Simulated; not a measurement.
# AsP (honeycomb bilayer): band gap by G0W0 on PBE, part 2 of 2

Wanted: the fundamental gap of AsP (honeycomb bilayer) with a many-body correction, and what it costs.

PBE, then G0W0 on it, plane waves, PAW. Known limits of the many-body steps: not at the basis limit; coarse mesh for a sheet; no spin-orbit coupling.

So far. Step 3 (Bands along the symmetry lines): The gap is indirect, with the least direct gap 0.91 eV higher.

### Step 4. G0W0 on the 6×6×1 mesh

G0W0 replaces the xc potential by the self-energy, built once from these orbitals. Only a window of levels is corrected, while the sums run over the empty bands that the input names. This step takes PAW set soft_1 files.

This step: G0W0 on PBE, plane waves, PAW; PAW set soft_1.

Input file input.yaml:

```yaml
crystal:
  lattice:
    - [3.4395743765, 0.0, 0.0]
    - [-1.7197871883, 2.9787587883, 0.0]
    - [0.0, 0.0, 34.2]
  atoms:
    - { symbol: P, position: [0.3333333333, 0.6666666667, 0.4578477812] }
    - { symbol: As, position: [0.6666666667, 0.3333333333, 0.4192466198] }
    - { symbol: P, position: [0.0, 0.0, 0.5807533802] }
    - { symbol: As, position: [0.6666666667, 0.3333333333, 0.5422745579] }
  periodic: [true, true, false]
kpoints:
  mp_grid: { grid: [6, 6, 1] }
hamiltonian:
  xc: pbe
  pseudopotentials: { kind: paw, paw: { folder: soft_1 } }
scf:
  occupations: { method: fixed }
  convergence: { dr2_threshold: 1.0e-10 }
gw:
  n_empty_bands: 516
  ecut_chi: 75.0
  qp_bands: [v2, c2]
  qp_kpoints: band_edges
  screening: { model: contour_deformation }
```

The run is started by

```sh
> dft run input.yaml --threads 4 --pin off --max-ram 17510MiB --backend cpu --events-out ev --progress --plain --runs-dir out
```

Numbers of over 12 decimals in the logs are rounded to 6 here.

Log:

```text
[...]
Crystal: 4 atoms, lattice volume = 350.402 Å³
Basis set: ecut = 420 eV, 6823 PW (Γ)
Bands: 24, of which v1, the nominal top of the filled ones, is band 20 counted from 1 (19 counted from 0)
Symmetry: 6 space group operations
[...]
k-points: 7 of 36 (time reversal used)
[...]
SCF iter   1: F=—  HF=-11223.512218 eV  |F-HF|=—  |Δ(HF+E_count)|=         —  Δρ=1.65e-2  dr2=1.31e0  ethr=3.10e-3  ⟨swp⟩=7.1  Hψ=843  notcnv=0  defer=14
[...]
SCF iter  15: F=-11223.317946 eV  HF=-11223.317946 eV  |F-HF|=5.82e-11  |Δ(HF+E_count)|=  4.55e-11  Δρ=2.77e-8  dr2=2.42e-11  ethr=1.00e-12  ⟨swp⟩=1.4  Hψ=381  notcnv=0
SCF 1 converged in 15 iterations: F = -11223.317946 eV  dr2 = 2.42e-11
[...]
G₀W₀ screening: q 1/7
[... further progress lines ...]
SCF converged after 15 iterations
Free energy (F): -11223.317946 eV
[...]
Internal energy: -11223.317946 eV  (E = F + TS)
E sigma→0 (E₀):  -11223.317946 eV
Fermi energy:    -4.984725 eV
[...]
--- Band table (eV; the first three rows and the last of 7) ---
  k-point 0: bands = [... 16 lower, -6.0249, -5.5680, -5.5680, -5.0046, -3.1605, -2.4619, -2.2662, -2.2662]
  k-point 1: bands = [... 16 lower, -6.7503, -6.7283, -6.2839, -4.9847, -3.3658, -2.8277, -1.5627, -1.1321]
  k-point 2: bands = [... 16 lower, -7.6910, -7.2196, -6.7190, -6.0380, -4.3306, -3.3405, -1.9451, -1.2738]
  k-point 6: bands = [... 16 lower, -8.2839, -7.9943, -7.4239, -7.2122, -4.0475, -3.4210, -1.3439, -0.8655]
--- G₀W₀: contour deformation, 7 samples at zero and on the imaginary axis and 2 off it, 36 q-points, 516 empty bands' worth ---
  eigenvalues of the whole cell's RPA ε∞ on this k-mesh (on a slab, of 1 + 4πα/V) = 1.2194, 4.7364, 4.7364; static W/v taken at q = 0 is 0.402114
  bands read: the sum over 536 bands ends inside a degenerate multiplet in 1 slot, whose members it reads at an even weight; the widest, k=0: bands 536 to 537 (counted from 1) at 1/2 each
  gw.qp_kpoints: band_edges: 6 of 7 stored k-points solved, in 1 pass; an edge of the gap read off the rows below is read off those points alone
    valence top: of the k-points left out ik 5 came nearest to being solved in a further pass, in band 20 (counted from 1, as in the quasiparticle table): it holds the edge there only if its correction is more favourable than any solved in that band by at least 1.520 eV; those differ by 0.038 eV
    conduction bottom: of the k-points left out ik 5 came nearest to being solved in a further pass, in band 21 (counted from 1, as in the quasiparticle table): it holds the edge there only if its correction is more favourable than any solved in that band by at least 0.996 eV; those differ by 0.301 eV
    ik  band        ε_KS         Σx   Σc(E_QP)       V_xc       Z   E_QP_lin       E_QP  E_QP is
     0    19     -5.5680   -16.5189     1.1287   -15.0361  0.7397    -5.9249    -5.9221  root
     0    20     -5.0046   -14.1939     0.8945   -12.8676  0.7357    -5.4406    -5.4363  root
     0    21     -3.1605   -10.1395    -3.9250   -14.6554  0.7456    -2.5650    -2.5695  root
     0    22     -2.4619   -10.0645    -4.0778   -14.7288  0.7427    -1.8664    -1.8754  root
     1    19     -6.2839   -16.3776     1.3514   -14.6399  0.7374    -6.6768    -6.6702  root
     1    20     -4.9847   -14.9385     0.9798   -13.5401  0.7334    -5.4073    -5.4034  root
     1    21     -3.3658    -9.0593    -3.7151   -13.2324  0.7424    -2.9009    -2.9078  root
     1    22     -2.8277    -8.9709    -3.7519   -13.1764  0.7357    -2.3725    -2.3742  root
     2    19     -6.7190   -15.3369     1.6094   -13.2601  0.7134    -7.1917    -7.1863  root
     2    20     -6.0380   -15.2658     1.3681   -13.4675  0.7178    -6.4724    -6.4682  root
     2    21     -4.3306    -8.5594    -3.3393   -12.2458  0.7519    -3.9811    -3.9836  root
     2    22     -3.3405    -8.5599    -3.6030   -12.5332  0.7453    -2.9653    -2.9704  root
     3    19     -7.5758   -16.5644     1.9160   -14.2037  0.7171    -8.0240    -8.0205  root
     3    20     -6.8787   -15.2222     1.6889   -13.0766  0.7074    -7.3411    -7.3354  root
     3    21     -4.0324    -8.4971    -3.5432   -12.3960  0.7497    -3.6732    -3.6767  root
     3    22     -3.6324    -8.1138    -3.6031   -12.0772  0.7517    -3.2689    -3.2720  root
     4    19     -6.4455   -15.0479     1.6235   -12.9219  0.7136    -6.9519    -6.9479  root
     4    20     -5.4716   -15.5039     1.2012   -13.8841  0.7263    -5.8939    -5.8902  root
     4    21     -2.8513    -8.8314    -3.6441   -12.8749  0.7318    -2.4514    -2.4520  root
     4    22     -2.4686    -8.4818    -3.8630   -12.7674  0.7283    -2.0417    -2.0460  root
     6    19     -7.4239   -15.8194     2.2137   -13.1316  0.6875    -7.9039    -7.8979  root
     6    20     -7.2122   -16.1220     1.8431   -13.8243  0.7115    -7.6713    -7.6668  root
     6    21     -4.0475    -7.5516    -3.3793   -11.2211  0.7457    -3.7552    -3.7572  root
     6    22     -3.4210    -7.7292    -3.4907   -11.5488  0.7446    -3.0898    -3.0922  root
```

Wall time 6.6 min (4 threads of Arm Neoverse V1, shared host); peak memory 5.6 GiB; 26 min of CPU time.

This step gave:

* bands summed: 536
* plane waves in the screening matrix: 559
* q-points in the mesh: 36
* G0W0 gap on the mesh: 1.420 eV
* k of the valence top: 0, 0.1667, 0
* k of the conduction bottom: 0, 0.3333, 0
* starting gap on the mesh: 0.6541 eV
* Z at the valence top: 0.7334
* Z at the conduction bottom: 0.7519
* least direct G0W0 gap on the computed points: 2.485 eV

The gap on the mesh goes from 0.65 eV to 1.42 eV, a correction of +0.77 eV. Between the two edge states, bare exchange in place of the xc potential would open the gap by 5.08 eV, and correlation takes back 4.32 eV. The start differs from the 0.55 eV found before because this mesh misses an edge.

Limits: finite bands, cutoff and mesh; coarse mesh for a sheet; no spin-orbit coupling. v1 is the top filled band, c1 the lowest empty one. The levels before and after the correction (eV, zero at the valence-band top of each column):

```csv
,conduction bottom,valence top
Kohn-Sham,0.65,0.00
G0W0,1.42,0.00
```

```csv
,level,occupation,energy (eV)
Kohn-Sham,(0 0.167 0) v2,2,-1.299
Kohn-Sham,(0 0.167 0) v1,2,0.000
Kohn-Sham,(0 0.167 0) c1,0,1.619
Kohn-Sham,(0 0.167 0) c2,0,2.157
Kohn-Sham,(0 0.333 0) v2,2,-1.734
Kohn-Sham,(0 0.333 0) v1,2,-1.053
Kohn-Sham,(0 0.333 0) c1,0,0.654
Kohn-Sham,(0 0.333 0) c2,0,1.644
G0W0,(0 0.167 0) v2,2,-1.267
G0W0,(0 0.167 0) v1,2,0.000
G0W0,(0 0.167 0) c1,0,2.496
G0W0,(0 0.167 0) c2,0,3.029
G0W0,(0 0.333 0) v2,2,-1.783
G0W0,(0 0.333 0) v1,2,-1.065
G0W0,(0 0.333 0) c1,0,1.420
G0W0,(0 0.333 0) c2,0,2.433
```

How the two edges are built up, in eV (the quasiparticle level is the starting level plus Σx plus Σc less Vxc):

```csv
run,edge,start,Σx,Σc,Vxc,Z,QP
G0W0,valence top,-4.98,-14.94,0.98,-13.54,0.73,-5.40
G0W0,conduction bottom,-4.33,-8.56,-3.34,-12.25,0.75,-3.98
```

The mesh misses an edge: the PBE gap is 0.65 eV on it and 0.55 eV over path and its own mesh together. Taking the shift of +0.77 eV as rigid gives 1.31 eV for the zone.

### Step 5. What spin-orbit coupling does to the gap

Spin-orbit coupling can split or shift the edges; a non-collinear run measures by how much.

This step: DFT, PBE with spin-orbit coupling, plane waves, PAW; PAW set soft_1.

Input file input.yaml:

```yaml
crystal:
  lattice:
    - [3.4395743765, 0.0, 0.0]
    - [-1.7197871883, 2.9787587883, 0.0]
    - [0.0, 0.0, 34.2]
  atoms:
    - { symbol: P, position: [0.3333333333, 0.6666666667, 0.4578477812] }
    - { symbol: As, position: [0.6666666667, 0.3333333333, 0.4192466198] }
    - { symbol: P, position: [0.0, 0.0, 0.5807533802] }
    - { symbol: As, position: [0.6666666667, 0.3333333333, 0.5422745579] }
  periodic: [true, true, false]
kpoints:
  mp_grid: { grid: [6, 6, 1] }
  band_path:
    path:
      - [0.0, 0.0, 0.0]
      - [0.5, 0.0, 0.0]
      - [0.3333333333, 0.3333333333, 0.0]
      - [0.0666666667, 0.0666666667, 0.0]
      - [0.35, 0.0, 0.0]
      - [0.25, 0.0, 0.0]
    npoints: 1
hamiltonian:
  xc: pbe
  pseudopotentials: { kind: paw_fr, paw: { folder: soft_1 } }
scf:
  occupations: { method: fermi_dirac, width: 0.02 }
  n_extra_bands: 10
magnetization:
  noncollinear: true
  spin_orbit: true
output:
  eigenvalues: true
  forces: true
  stress: true
```

Log:

```text
[...]
non-collinear run that drives no moment, with spin-orbit: no starting moment large enough to seed its density (crystal.atoms[].spin), no starting occupations that ask for one, no magnetisation constraint and no magnetic field, so the semilocal B_xc is pinned to zero
Crystal: 4 atoms, lattice volume = 350.402 Å³
Basis set: ecut = 420 eV, 6823 PW (Γ), exchange–correlation on 48×48×480 points (8 copies of the dense FFT grid, shifted against one another)
Bands: 50, of which v1, the nominal top of the filled ones, is band 40 counted from 1 (39 counted from 0)
Symmetry: 6 space group operations + 6 with time reversal
[...]
k-points: 7 of 36 (time reversal used)
Projection manifold: j_resolved (fully-relativistic pseudo-atomic orbitals)
[...]
SCF iter   1: F=—  HF=-11223.772329 eV  |F-HF|=—  |Δ(HF+E_count)|=         —  Δρ=1.66e-2  dr2=1.35e0  dr2_m=0.00e0 (ungated)  ethr=3.10e-3  |M|=0.00e0 ∫|m|=0.00e0 μB  |m|>n=0.0e0 m-floor=0.0e0 τ_xc=0.0e0  β_m=0.30  ⟨swp⟩=12.6  Hψ=2233  notcnv=0
[...]
spin=Noncollinear: Resta preconditioning applied to the charge; magnetization (m_x, m_y, m_z) channels mix plain (no charge-response kernel on spin).
SCF iter   2: F=—  HF=-11223.665057 eV  |F-HF|=—  |Δ(HF+E_count)|=   1.07e-1  Δρ=1.14e-2  dr2=7.01e-1  dr2_m=0.00e0 (ungated)  ethr=3.10e-3  |M|=0.00e0 ∫|m|=0.00e0 μB  |m|>n=0.0e0 m-floor=0.0e0 τ_xc=0.0e0  β_m=0.33  ⟨swp⟩=3.3  Hψ=501  notcnv=0  defer=36
[...]
SCF iter  10: F=-11223.577181 eV  HF=-11223.577181 eV  |F-HF|=1.11e-7  |Δ(HF+E_count)|=   3.87e-7  Δρ=2.81e-6  dr2=5.58e-8  dr2_m=0.00e0 (ungated)  ethr=2.50e-10  |M|=0.00e0 ∫|m|=0.00e0 μB  |m|>n=0.0e0 m-floor=0.0e0 τ_xc=0.0e0  ⟨swp⟩=21.1  Hψ=2312  notcnv=0
SCF 1 converged in 10 iterations: F = -11223.577181 eV  dr2 = 5.58e-8
[...]
SCF converged after 10 iterations
Magnetization: |M| = 0.0000 μB,  M = (+0.0000, +0.0000, +0.0000) μB
Absolute magnetization: 0.0000 μB (∫|m|)
  site 0: m = (+0.0000, +0.0000, +0.0000) μB, |m| = 0.0000 μB  (R = 0.98 Å)
  site 1: m = (+0.0000, +0.0000, +0.0000) μB, |m| = 0.0000 μB  (R = 0.98 Å)
  site 2: m = (+0.0000, +0.0000, +0.0000) μB, |m| = 0.0000 μB  (R = 0.98 Å)
  site 3: m = (+0.0000, +0.0000, +0.0000) μB, |m| = 0.0000 μB  (R = 0.98 Å)
Free energy (F): -11223.577181 eV
[...]
Internal energy: -11223.577181 eV  (E = F + TS)
E sigma→0 (E₀):  -11223.577181 eV
Entropy (-TS):   -0.000000 eV (-0.000 meV/atom)
Fermi energy:    -4.656333 eV
[...]
--- Forces (eV/Å), atoms counted from 1 ---
  atom   1  P     -0.00000000     0.00000000    -0.09953947
  atom   2  As    -0.00000000    -0.00000000    -0.06612927
  atom   3  P      0.00000000    -0.00000000     0.05749469
  atom   4  As     0.00000000     0.00000000     0.10818845
  max |Σ_I F_I| component: 1.44e-5 eV/Å
--- 2D stress c σ (N/m, compression-positive) ---
        2.081464       0.000000       0.000000
        0.000000       2.081464       0.000000
        0.000000       0.000000       0.000000
  P = ½ c Tr σ = 2.0815 N/m
--- Band table (eV; the first three rows and the last of 7) ---
  k-point 0: bands = [... 36 lower, -5.4994, -5.4994, -4.9965, -4.9965, -3.1631, -3.1631, -2.4716 (-2.4716°), -2.4716 (-2.4716°), ... 6 higher]
  k-point 1: bands = [... 36 lower, -6.2868, -6.2846, -5.0021, -4.9655, -3.3797, -3.3526, -2.8448, -2.8159, ... 6 higher]
  k-point 2: bands = [... 36 lower, -6.7348, -6.6968, -6.0631, -6.0108, -4.3484, -4.3111, -3.3609, -3.3224, ... 6 higher]
  k-point 6: bands = [... 36 lower, -7.4578, -7.3954, -7.2114, -7.2089, -4.0743, -4.0190, -3.4533, -3.3903, ... 6 higher]
  ° read free of the cell's end (the report's vacuum.weakly_bound_levels)
```

Run time: 18 s. Hardware: 4 threads; peak memory 1.6 GiB.

Numbers from this step:

| Item | Value |
| --- | --- |
| gap | 0.5173 eV |
| valence top at | k = (0.067, 0.067, 0.000) |
| conduction bottom at | k = (0.350, 0.000, 0.000) |
| least direct gap | 1.420 eV |
| cell height | 34.2 Å |
| thickness between outer atoms | 5.524 Å |
| ionisation potential (top face) | 5.360 eV |
| electron affinity (top face) | 4.842 eV |

The gap stands −0.03 eV against PBE.

With spin-orbit coupling the PBE gap goes from 0.546 eV to 0.517 eV, a change of −0.029 eV, read at the same corners and edge points and on the mesh. Added to the G0W0 gap, 1.312 eV (1.420 eV on the mesh, less 0.108 eV for edges off it), it gives 1.283 eV.

### Step 6. Summary of results

```json
{
 "PBE gap": "0.55 eV, indirect",
 "G0W0 gap on the mesh": "1.42 eV, from k = (0.000, 0.167, 0.000) to k = (0.000, 0.333, 0.000)",
 "G0W0 gap over the zone (rigid shift)": "1.31 eV",
 "with the spin-orbit change": "1.28 eV",
 "GW settings": "6×6×1 mesh, 516 empty bands, screening to 75 eV, PAW set soft_1 files",
 "known limits": "not at the basis limit; coarse mesh for a sheet"
}
```

G0W0 changes the gap by +0.77 eV, from 0.65 eV to 1.42 eV on the mesh: the valence edge shifts by −0.42 eV and the conduction edge by +0.35 eV on the run's own scale; in a sheet such absolute shifts are far from their band limit. Z is 0.73 and 0.75 at the edges, as usual for well-defined quasiparticles. The GW step took 6.6 min, about 82 times the 4.8 s of the PBE step. The run is at finite bands, cutoff and mesh; with a second rung (228 bands and 41 eV gave 1.31 eV, 536 bands and 75 eV 1.42 eV), a line in one over the bands estimates the limit at 1.50 eV on this mesh. The mesh in the plane is coarse for a sheet; gap and any exciton binding can still move on denser ones.

[Paths, hosts, dates, memory and timing lines, banners, echoed tables and standing remarks are left out of the program output.]

[Logs are printed without paths, hosts, clocks, repeated set-up lines and the standing remarks that a program may print on its own settings, such as how far it seeks lower states.]

[Runs of the session that timed out or met a known fault of the program may be left out.]

[Cells called generated may have been cut or substituted from an entry of the Crystallography Open Database or the Materials Project.]

[Hosts, paths, dates, database ids (printed as entryN), source tags and the programs' standing remarks are cut or masked in the printed files.]
